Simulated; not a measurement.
# Ionisation potential and electron affinity of GeH (chair-type functionalised monolayer)

Wanted: ionisation potential and electron affinity of GeH (chair-type functionalised monolayer) from density functionals and G0W0.

Program: an electronic-structure code. Level of theory: density functionals and G0W0, plane waves, PAW, Coulomb interaction cut off across the vacuum. Results are calculated unless marked as measured.

### Step 1. Set-up

The cell holds 4 atoms: 2 Ge and 2 H. Its edges and angles: a = 3.966 Å, b = 3.966 Å, c = 30.800 Å, α = 90.0°, β = 90.0°, γ = 120.0°. It derives from Ge1H1. Vacuum lies along c.

The structure was relaxed with LDA. The runs that relaxed it are not among those shown. The Coulomb interaction is cut off across the vacuum.

### Step 2. LDA, 6×6×1 mesh

The cheap functional maps the bands first; the places of the edges decide which points the dearer methods must see.

This step: DFT, LDA, plane waves, PAW; PAW set soft_1.

input.yaml

```yaml
crystal:
  lattice:
    - [3.9656224036, 0.0, 0.0]
    - [-1.9828112018, 3.4343297434, 0.0]
    - [0.0, 0.0, 30.8]
  atoms:
    - { symbol: Ge, position: [0.3333333333, 0.6666666667, 0.5118603261] }
    - { symbol: Ge, position: [0.6666666667, 0.3333333333, 0.4881396739] }
    - { symbol: H, position: [0.3333333333, 0.6666666667, 0.5618823602] }
    - { symbol: H, position: [0.6666666667, 0.3333333333, 0.4381176398] }
  periodic: [true, true, false]
kpoints:
  mp_grid: { grid: [6, 6, 1] }
  band_path:
    path:
      - [0, 0, 0]
      - [0.5, 0, 0]
      - [0.3333333333333, 0.3333333333333, 0]
      - [0, 0, 0]
    npoints: 10
hamiltonian:
  xc: lda
  pseudopotentials: { kind: paw, paw: { folder: soft_1 }, xc_functional: pbe }
scf:
  occupations: { method: fermi_dirac, width: 0.02 }
  n_extra_bands: 5
output:
  eigenvalues: true
  forces: true
  stress: true
  write_density: true
  write_potential: true
  elf: true
  volumetric_format: npy
```

Launch:

```console
dft run input.yaml --threads 2 --pin off --max-ram 73728MiB --backend cuda --events-out ev --progress --plain --runs-dir out --devices 1 --max-vram 13GiB
```

Numbers of over 12 decimals in the logs are rounded to 6 here.

The log of the run:

```text
scf.n_extra_bands = 5 over 15 filled bands (N_el = 30.0): the run solves 20 bands
GPUs: using 1 of 1 available (devices: 1).
Engine: dft, x86_64-unknown-linux-gnu
Pseudopotentials: kind: paw
Pseudopotential: Ge, paw, valence charge 14, recommended cutoff 420 eV (normal), soft_1/Ge.paw
Pseudopotential: H, paw, valence charge 1, recommended cutoff 420 eV (normal), soft_1/H.paw
Functional definition: SPW92
  exchange = slater_x
  correlation = pw_c
device memory: the entry about to start is reckoned to put 2.6 GiB on a device that reports 47.6 GiB free (of which the cap on the GPU budget leaves the run 13.0 GiB)
GPU FFT provider: cuFFT
GPU libraries: cuBLAS 13.8.2, cuFFT 12.4.0, cuSOLVER 12.3.4
Crystal: 4 atoms, lattice volume = 419.473 Å³
Basis set: ecut = 420 eV, 8275 PW (Γ)
Bands: 20, of which v1, the nominal top of the filled ones, is band 15 counted from 1 (14 counted from 0)
Symmetry: 12 space group operations
Space group: P-3m1 (ITA 164), of the structure as read, at distance tolerance 7.5e-5 Å
k-points: 7 of 36
Non-local potential: Ge, projectors of the file, l = 0: 2, l = 1: 2, l = 2: 3, l = 3: 1
Non-local potential: H, projectors of the file, l = 0: 2, l = 1: 1
PAW form: soft (Blöchl's): semilocal exchange-correlation on the pseudo side does not see the compensation charge
PAW frozen core: Ge, regenerated for the run's functional, and the local potential with it (the file was generated under x = pbe(κ = 0.804, μ = 0.219515), c = pbe(β = 0.066725))
PAW one-centre angular grid: Ge, 590 points (default); XC on 64 Gauss nodes
PAW one-centre angular grid: H, 110 points (default); XC on 64 Gauss nodes
Initial density: superposition of atomic densities (neutral atoms: chi_scale 0, normalization atom)
Initial wavefunctions: pseudopotential atomic-orbital guess
GPU buffer pool allocated for 157464 grid points (all kernels)
GPU transforms: local potential and band sums: pruned to the plane-wave sphere, on 25×27×216
Functional: x = slater, c = lda
SCF iter   1: F=—  HF=-8462.674740 eV  |F-HF|=—  |Δ(HF+E_count)|=         —  Δρ=2.09e-2  dr2=1.72e0  ethr=3.10e-3  ⟨swp⟩=10.3  Hψ=946  notcnv=0
preconditioner: auto → none  [insulator: Δε(μ)=1.405 eV  Ē_g=10.241 eV  σ=0.020 eV  W_gap=1.00  n_scr=16 (ndim 8)  ℏωp=5.7 eV  f_vac=0.792  D(μ)=0.00/eV (n_scr^D=0)  ε∞_Penn≈1.3]
SCF iter   2: F=—  HF=-8462.114652 eV  |F-HF|=—  |Δ(HF+E_count)|=   5.60e-1  Δρ=8.06e-3  dr2=2.15e-1  ethr=3.10e-3  ⟨swp⟩=3.3  Hψ=277  notcnv=0  defer=7
SCF iter   3: F=—  HF=-8462.047199 eV  |F-HF|=—  |Δ(HF+E_count)|=   6.75e-2  Δρ=1.36e-3  dr2=3.58e-3  ethr=7.16e-4  ⟨swp⟩=4.0  Hψ=297  notcnv=0  defer=7
SCF iter   4: F=—  HF=-8462.045879 eV  |F-HF|=—  |Δ(HF+E_count)|=   1.32e-3  Δρ=4.36e-4  dr2=3.94e-4  ethr=1.19e-5  ⟨swp⟩=3.6  Hψ=299  notcnv=0  defer=7
SCF iter   5: F=—  HF=-8462.045795 eV  |F-HF|=—  |Δ(HF+E_count)|=   8.44e-5  Δρ=1.33e-4  dr2=3.49e-5  ethr=1.31e-6  ⟨swp⟩=3.0  Hψ=261  notcnv=0  defer=7
SCF iter   6: F=—  HF=-8462.045871 eV  |F-HF|=—  |Δ(HF+E_count)|=   7.67e-5  Δρ=2.64e-5  dr2=4.52e-6  ethr=1.16e-7  ⟨swp⟩=2.7  Hψ=254  notcnv=0  defer=6
SCF iter   7: F=—  HF=-8462.045873 eV  |F-HF|=—  |Δ(HF+E_count)|=   1.67e-6  Δρ=4.09e-6  dr2=7.48e-8  ethr=3.33e-10  ⟨swp⟩=22.0  Hψ=1747  notcnv=0
SCF iter   8: F=-8462.045873 eV  HF=-8462.045873 eV  |F-HF|=3.76e-9  |Δ(HF+E_count)|=   4.50e-8  Δρ=9.25e-7  dr2=1.97e-9  ethr=2.49e-10  ⟨swp⟩=10.1  Hψ=993  notcnv=0
SCF 1 converged in 8 iterations: F = -8462.045873 eV  dr2 = 1.97e-9
  Residual-converged pass: ⟨swp⟩=1.0  Hψ=168  notcnv=0  max |occ|·‖R‖ = 6.9e-9 eV (tolerance 1.0e-8 eV)  dr2=1.97e-9  dr2_onsite=2.52e-10  max |Δocc| = 1.5e-23
[...]
device memory: the entry about to start is reckoned to put 2.4 GiB on a device that reports 42.3 GiB free (of which the cap on the GPU budget leaves the run 13.0 GiB)
NSCF: frozen V_eff on 31 k-points, pencils in batches of 32, up to order 88
WARN: The output density's exchange-correlation potential varies sharply where the density is thin. Do not read a vacuum level from v_tot or v_xc, or from such a field of the output density. On a cell that repeats whose density bears no net charge and no dipole along the vacuum's axis use v_es (v_loc + v_h of the components); under efield.dipole_correction with no amplitude use v_es + v_field, which holds any externa [...]
SCF converged after 8 iterations
Free energy (F): -8462.045873 eV
Harris-Foulkes:  -8462.045873 eV  (|F-HF|=3.76e-9)
Internal energy: -8462.045873 eV  (E = F + TS)
E sigma→0 (E₀):  -8462.045873 eV
Fermi energy:    -4.337964 eV
--- Per-component energies (eV) ---
  E_band       = -679.963266
  E_kinetic    = 212.011483
  E_local      = -45481.168937  (includes V_loc(G=0)·N_el)
  E_nonlocal   = 445.410004
  E_hartree    = 22446.313752
  E_xc         = -158.965393
  E_vxc        = -152.414075  (∫ρ·V_xc dr)
  E_paw        = -3872.580244  (= ΣΔE_a)
  E_vpaw       = -596.428988  (= ΣTr[D̂ρ^β])
  E_aug_tail   = -0.001793  (compensation charges beyond the density's cutoff)
  E_ewald      = 17943.118601
  E_core_change = 3.816653  (= ΣΔE_core)
  E_smearing   = -0.000000  (= −TS)
  E_closure    = -0.000000  (closes the sum)
  Σ components = -8462.045873   (vs F -8462.045873, Δ=0.00e0)
--- Forces (eV/Å), atoms counted from 1 ---
  atom   1  Ge     0.00000000     0.00000000    -0.00009387
  atom   2  Ge    -0.00000000    -0.00000000     0.00009387
  atom   3  H      0.00000000    -0.00000000    -0.00059550
  atom   4  H     -0.00000000     0.00000000     0.00059550
  max |Σ_I F_I| component: 1.84e-17 eV/Å
--- 2D stress c σ (N/m, compression-positive) ---
        0.011329       0.000000       0.000000
        0.000000       0.011329       0.000000
        0.000000       0.000000       0.000000
  P = ½ c Tr σ = 0.0113 N/m
--- Band table (eV; the first three rows and the last of 7) ---
  k-point 0: bands = [... 11 lower, -11.3064, -7.4315, -4.9676, -4.9676, -3.7222, -1.2117 (-1.2117°), -0.7593, -0.7593, ... 1 higher]
  k-point 1: bands = [... 11 lower, -11.3244, -7.4561, -7.0755, -5.5282, -2.4609, -0.9456 (-0.9456°), -0.7860 (-0.7860°), 0.1194, ... 1 higher]
  k-point 2: bands = [... 11 lower, -11.8933, -8.5835, -7.5758, -6.2954, -2.9227, -0.8568, -0.3583 (-0.3583°), 0.6574, ... 1 higher]
  k-point 6: bands = [... 11 lower, -13.5662, -8.4889, -8.0655, -8.0655, -0.8848, -0.4355, -0.4355, 2.0942, ... 1 higher]
  ° read free of the cell's end (the report's vacuum.weakly_bound_levels)
```

It took 6.8 s on 1 × NVIDIA H100 80GB HBM3 (shared by 6 runs) with 2 threads of AMD EPYC 7R13 (Zen 3), shared host; peak memory 1 GiB.

This step gave:

```yaml
filled_bands: 15
gap: 1.245 eV
valence_top_at: Γ
conduction_bottom_at: Γ
least_direct_gap: 1.245 eV
cell_height: 30.80 Å
thickness_between_outer_atoms: 3.812 Å
ionisation_potential_top_face: 4.968 eV
electron_affinity_top_face: 3.722 eV
```

The gap is direct, at Γ.

The planar mean of the electrostatic potential energy by height above the sheet's middle:

| height above the sheet's middle (Å) | planar mean of the electrostatic potential energy (eV) |
| --- | --- |
| -4.5 | -0.00104 |
| -4.0 | -0.00508 |
| -3.5 | -0.0223 |
| -3.0 | -0.102 |
| -2.5 | -0.484 |
| -2.0 | -2.06 |
| -1.5 | -2.12 |
| -1.0 | -5.84 |
| -0.5 | -9.92 |
| 0.0 | -12.7 |
| 0.5 | -9.92 |
| 1.0 | -5.84 |
| 1.5 | -2.12 |
| 2.0 | -2.06 |
| 2.5 | -0.484 |
| 3.0 | -0.102 |
| 3.5 | -0.0223 |
| 4.0 | -0.00508 |
| 4.5 | -0.00104 |

### Step 3. r2SCAN, 6×6×1 mesh

The meta-GGA depends on the orbitals through the kinetic-energy density, which usually opens the gap somewhat.

This step: DFT, r2SCAN, plane waves, PAW; PAW set soft_1.

input.yaml, the sections that differ from step 2:

```yaml
kpoints:
  mp_grid: { grid: [6, 6, 1] }
  band_path:
    path: [[0.0, 0.0, 0.0], [0.5, 0.0, 0.0], [0.3333333333, 0.3333333333, 0.0]]
    npoints: 1
hamiltonian:
  xc: r2scan
  pseudopotentials: { kind: paw, paw: { folder: soft_1 } }
scf:
  occupations: { method: fixed }
  n_extra_bands: 5
# crystal, output: as in step 2
```

The log of the run:

```text
[...]
GPUs: using 1 of 1 available (devices: 1).
[...]
GPU FFT provider: cuFFT
GPU libraries: cuBLAS 13.8.2, cuFFT 12.4.0, cuSOLVER 12.3.4
Crystal: 4 atoms, lattice volume = 419.473 Å³
Basis set: ecut = 500 eV, 10691 PW (Γ), exchange–correlation on 120×120×900 points (64 copies of the dense FFT grid, shifted against one another)
Bands: 20, of which v1, the nominal top of the filled ones, is band 15 counted from 1 (14 counted from 0)
Symmetry: 12 space group operations
[...]
k-points: 7 of 36
[...]
GPU buffer pool allocated for 202500 grid points (all kernels)
[...]
SCF iter   1: F=—  HF=-8637.576365 eV  |F-HF|=—  |Δ(HF+E_count)|=         —  Δρ=2.23e-2  dr2=1.74e0  dr2_τ=1.62e-2  ethr=3.10e-3  ⟨swp⟩=6.4  Hψ=660  notcnv=0  defer=17
[...]
atom   2  Ge     0.00000000    -0.00000000    -0.25933747
  atom   3  H     -0.00000000    -0.00000000    -0.10689366
  atom   4  H      0.00000000     0.00000000     0.10689366
  max |Σ_I F_I| component: 4.63e-18 eV/Å
--- 2D stress c σ (N/m, compression-positive) ---
        0.946314       0.000000       0.000000
        0.000000       0.946314       0.000000
        0.000000       0.000000       0.000000
  P = ½ c Tr σ = 0.9463 N/m
--- Band table (eV; the first three rows and the last of 7) ---
  k-point 0: bands = [... 11 lower, -11.5923, -7.7047, -5.0024, -5.0024, -3.2730, -0.6851 (-0.6852°), -0.4833, -0.4833, ... 1 higher]
  k-point 1: bands = [... 11 lower, -11.6021, -7.7376, -7.1260, -5.5888, -2.0756, -0.4282 (-0.4283°), -0.2178 (-0.2179°), 0.5188, ... 1 higher]
  k-point 2: bands = [... 11 lower, -12.1531, -8.7905, -7.8628, -6.3949, -2.5393, -0.3034 (-0.3034°), 0.0741 (0.0741°), 1.3782, ... 1 higher]
  k-point 6: bands = [... 11 lower, -13.8827, -8.6302, -8.3423, -8.3423, -0.3447, 0.0657, 0.0657, 2.6506, ... 1 higher]
  ° read free of the cell's end (the report's vacuum.weakly_bound_levels)
[key lines of the parts left out:]
SCF converged after 7 iterations
Free energy (F): -8637.279400 eV
Fermi energy:    -5.002388 eV
```

It took 6 s on 1 × NVIDIA H100 80GB HBM3 (shared by 6 runs) with 2 threads; peak memory 1.5 GiB.

This step gave:

```
gap                             : 1.729 eV
valence top at                  : Γ
conduction bottom at            : Γ
least direct gap                : 1.729 eV
cell height                     : 30.80 Å
thickness between outer atoms   : 3.812 Å
ionisation potential (top face) : 5.002 eV
electron affinity (top face)    : 3.273 eV
```

The gap stands +0.48 eV against LDA.

### Step 4. HSE06, 6×6×1 mesh

HSE06 mixes in a quarter of exact exchange at short range. Exchange couples all pairs of k points, which makes a full band path dear, so levels are read on the mesh and at chosen points.

This step: DFT, HSE06, plane waves, PAW; PAW set soft_1.

input.yaml, as its differences from that of step 3:

```diff
@@ -17,3 +17,3 @@
 hamiltonian:
-  xc: r2scan
+  xc: hse06
   pseudopotentials: { kind: paw, paw: { folder: soft_1 } }
@@ -22,9 +22,4 @@
   n_extra_bands: 5
+  convergence: { dr2_threshold: 1.0e-10 }
 output:
   eigenvalues: true
-  forces: true
-  stress: true
-  write_density: true
-  write_potential: true
-  elf: true
-  volumetric_format: npy
```

The log of the run:

```text
[...]
GPUs: using 1 of 1 available (devices: 1).
[...]
davidson cushion auto → on  (no smearing: the cushion is to keep the highest requested band from converging to the state above it; pin scf.eigensolver.cushion to override)
[...]
GPU FFT provider: cuFFT
GPU libraries: cuBLAS 13.8.2, cuFFT 12.4.0, cuSOLVER 12.3.4
Crystal: 4 atoms, lattice volume = 419.473 Å³
Basis set: ecut = 420 eV, 8275 PW (Γ)
[...]
k-point 0: bands = [... 11 lower, -12.2262, -8.1517, -5.2173, -5.2173, -3.0460, -0.8562, -0.3428, -0.1542, ... 1 higher]
  k-point 1: bands = [... 11 lower, -12.2324, -8.1838, -7.4025, -5.8172, -1.8555, -0.5396, -0.3107, 0.4287, ... 1 higher]
  k-point 2: bands = [... 11 lower, -12.7930, -9.2198, -8.3047, -6.6597, -2.3547, -0.2430, 0.1783, 0.9571, ... 1 higher]
  k-point 6: bands = [... 11 lower, -14.6027, -9.0226, -8.7888, -8.7888, -0.2264, 0.2495, 0.2495, 2.6486, ... 1 higher]
  the weakly bound empty levels are not read free of the cell's end (exact_exchange)
[key lines of the parts left out:]
Free energy (F): -8623.143302 eV
Fermi energy:    -5.217330 eV
```

It took 21 s on 1 × NVIDIA H100 80GB HBM3 (shared by 6 runs) with 2 threads; peak memory 1.4 GiB; 23 s of CPU time.

Numbers from this step:

```yaml
gap: 2.171 eV
valence_top_at: Γ
conduction_bottom_at: Γ
least_direct_gap: 2.171 eV
ionisation_potential_top_face: 5.217 eV
electron_affinity_top_face: 3.046 eV
```

The gap stands +0.93 eV against LDA.

### Step 5. PBE0, 6×6×1 mesh

PBE0 keeps its quarter of exact exchange at all distances, which suits crystals with ε∞ near 4 best.

This step: DFT, PBE0, plane waves, PAW; PAW set soft_1.

input.yaml, as its differences from that of step 4:

```diff
@@ -17,3 +17,3 @@
 hamiltonian:
-  xc: hse06
+  xc: pbe0
   pseudopotentials: { kind: paw, paw: { folder: soft_1 } }
@@ -22,3 +22,2 @@
   n_extra_bands: 5
-  convergence: { dr2_threshold: 1.0e-10 }
 output:
```

The log of the run:

```text
[...]
GPUs: using 1 of 1 available (devices: 1).
[...]
GPU FFT provider: cuFFT
GPU libraries: cuBLAS 13.8.2, cuFFT 12.4.0, cuSOLVER 12.3.4
Crystal: 4 atoms, lattice volume = 419.473 Å³
Basis set: ecut = 420 eV, 8275 PW (Γ)
Bands: 20, of which v1, the nominal top of the filled ones, is band 15 counted from 1 (14 counted from 0)
Symmetry: 12 space group operations
[...]
k-points: 7 of 36
[...]
k-point 0: bands = [... 11 lower, -12.6500, -8.5413, -5.5434, -5.5434, -2.7445, -0.5662, -0.1470, 0.2074, ... 1 higher]
  k-point 1: bands = [... 11 lower, -12.6550, -8.5725, -7.7715, -6.1535, -1.5253, -0.2424, -0.0243, 0.5936, ... 1 higher]
  k-point 2: bands = [... 11 lower, -13.2170, -9.6254, -8.6941, -7.0153, -2.0224, 0.1079, 0.5279, 1.2094, ... 1 higher]
  k-point 6: bands = [... 11 lower, -15.0325, -9.4324, -9.1836, -9.1836, 0.1346, 0.6201, 0.6201, 2.9892, ... 1 higher]
  the weakly bound empty levels are not read free of the cell's end (exact_exchange)
[key lines of the parts left out:]
Free energy (F): -8623.156777 eV
Fermi energy:    -5.543434 eV
```

The job ended after 11 s (1 × NVIDIA H100 80GB HBM3 (shared by 6 runs) with 2 threads; peak memory 1.4 GiB; 14 s of CPU time).

This step gave:

```yaml
gap: 2.799 eV
valence_top_at: Γ
conduction_bottom_at: Γ
least_direct_gap: 2.799 eV
ionisation_potential_top_face: 5.543 eV
electron_affinity_top_face: 2.744 eV
```

The gap stands +1.55 eV against LDA.

### Step 6. G0W0@LDA, 195 bands, 6×6×1 mesh

G0W0 replaces the xc potential by the self-energy, built once from these orbitals. Only a window of levels is corrected, while the sums run over the empty bands that the input names. This step takes PAW set soft_1 files.

This step: G0W0 on LDA, plane waves, PAW; PAW set soft_1.

input.yaml, as its differences from that of step 5:

```diff
@@ -13,12 +13,12 @@
   mp_grid: { grid: [6, 6, 1] }
-  band_path:
-    path: [[0.0, 0.0, 0.0], [0.5, 0.0, 0.0], [0.3333333333, 0.3333333333, 0.0]]
-    npoints: 1
 hamiltonian:
-  xc: pbe0
-  pseudopotentials: { kind: paw, paw: { folder: soft_1 } }
+  xc: lda
+  pseudopotentials: { kind: paw, paw: { folder: soft_1 }, xc_functional: pbe }
 scf:
   occupations: { method: fixed }
-  n_extra_bands: 5
-output:
-  eigenvalues: true
+gw:
+  n_empty_bands: 180
+  ecut_chi: 33.0
+  qp_bands: [v2, c2]
+  qp_kpoints: band_edges
+  screening: { model: contour_deformation }
```

The log of the run:

```text
GPUs: using 1 of 1 available (devices: 1).
[...]
GPU FFT provider: cuFFT
GPU libraries: cuBLAS 13.8.2, cuFFT 12.4.0, cuSOLVER 12.3.4
Crystal: 4 atoms, lattice volume = 419.473 Å³
Basis set: ecut = 420 eV, 8275 PW (Γ)
Bands: 19, of which v1, the nominal top of the filled ones, is band 15 counted from 1 (14 counted from 0)
Symmetry: 12 space group operations
[...]
k-points: 7 of 36
[...]
3    17     -1.3655    -4.6325    -3.3640    -8.6742  0.7227    -0.6443    -0.6879  root
     4    14     -7.5818   -16.1074     2.8317   -12.6644  0.6853    -8.2295    -8.1930  root
     4    15     -6.6739   -14.9030     1.7094   -13.1054  0.6901    -6.7626    -6.7621  root
     4    16     -1.2437    -5.5314    -3.2601    -9.5493  0.7238    -0.4235    -0.4859  root
     4    17     -1.0684    -8.5799    -3.8395   -13.4190  0.6936     0.0791    -0.0687  root ?
[key lines of the parts left out:]
SCF converged after 7 iterations
Free energy (F): -8462.045873 eV
Fermi energy:    -4.967841 eV
```

Run time: 9 s. Hardware: 1 × NVIDIA H100 80GB HBM3 (shared by 6 runs) with 2 threads; peak memory 1.4 GiB.

This step gave:

* bands summed: 195
* plane waves in the screening matrix: 167
* G0W0 gap on the mesh: 2.161 eV
* k of the valence top: 0, 0, 0
* k of the conduction bottom: 0, 0, 0
* starting gap on the mesh: 1.245 eV
* least direct G0W0 gap on the computed points: 2.161 eV

The gap on the mesh goes from 1.25 eV to 2.16 eV, a correction of +0.92 eV. The program marks an edge row as in doubt. Between the two edge states, bare exchange in place of the xc potential would open the gap by 5.26 eV, and correlation takes back 4.35 eV.

### Step 7. G0W0@LDA, 525 bands, 6×6×1 mesh

Another rung: the empty bands reach about as high as the screening cutoff, so the two stay in balance.

input.yaml, as its differences from that of step 6:

```diff
@@ -19,4 +19,4 @@
 gw:
-  n_empty_bands: 180
-  ecut_chi: 33.0
+  n_empty_bands: 510
+  ecut_chi: 66.0
   qp_bands: [v2, c2]
```

The log of the run:

```text
GPUs: using 1 of 1 available (devices: 1).
[...]
GPU FFT provider: cuFFT
GPU libraries: cuBLAS 13.8.2, cuFFT 12.4.0, cuSOLVER 12.3.4
Crystal: 4 atoms, lattice volume = 419.473 Å³
Basis set: ecut = 420 eV, 8275 PW (Γ)
Bands: 19, of which v1, the nominal top of the filled ones, is band 15 counted from 1 (14 counted from 0)
Symmetry: 12 space group operations
[...]
k-points: 7 of 36
[...]
2    14     -7.5759   -16.1797     2.6254   -12.7123  0.6804    -8.4986    -8.4178  root
[...]
4    14     -7.5818   -16.1074     2.6077   -12.6644  0.6798    -8.4963    -8.4171  root
     4    15     -6.6739   -14.9030     1.4051   -13.1054  0.6877    -7.0790    -7.0664  root
     4    16     -1.2437    -5.5314    -3.3882    -9.5493  0.7246    -0.5759    -0.6139  root
     4    17     -1.0684    -8.5799    -4.0471   -13.4190  0.6922    -0.2028    -0.2764  root
[key lines of the parts left out:]
SCF converged after 7 iterations
Free energy (F): -8462.045873 eV
Fermi energy:    -4.967841 eV
```

Run time: 21 s. Hardware: 1 × NVIDIA H100 80GB HBM3 (shared by 6 runs) with 2 threads; peak memory 2.1 GiB; 28 s of CPU time.

Numbers from this step:

```yaml
bands_summed: 525
plane_waves_in_the_screening_matrix: 539
g0w0_gap_on_the_mesh: 2.370 eV
k_of_the_valence_top: 0, 0, 0
k_of_the_conduction_bottom: 0, 0, 0
starting_gap_on_the_mesh: 1.245 eV
least_direct_g0w0_gap_on_the_computed_points: 2.370 eV
```

Against the run with 6×6×1 mesh, 180 empty bands, screening to 33 eV, PAW set soft_1 files, the gap moves by +0.21 eV.

(Continued in part 2 of 2.)

[Paths, hosts, dates, memory and timing lines, banners, echoed tables and standing remarks are left out of the program output.]

[Logs are printed without paths, hosts, clocks, repeated set-up lines and the standing remarks that a program may print on its own settings, such as how far it seeks lower states.]

[Runs of the session that timed out or met a known fault of the program may be left out.]

[Cells called generated may have been cut or substituted from an entry of the Crystallography Open Database or the Materials Project.]

[Hosts, paths, dates, database ids (printed as entryN), source tags and the programs' standing remarks are cut or masked in the printed files.]
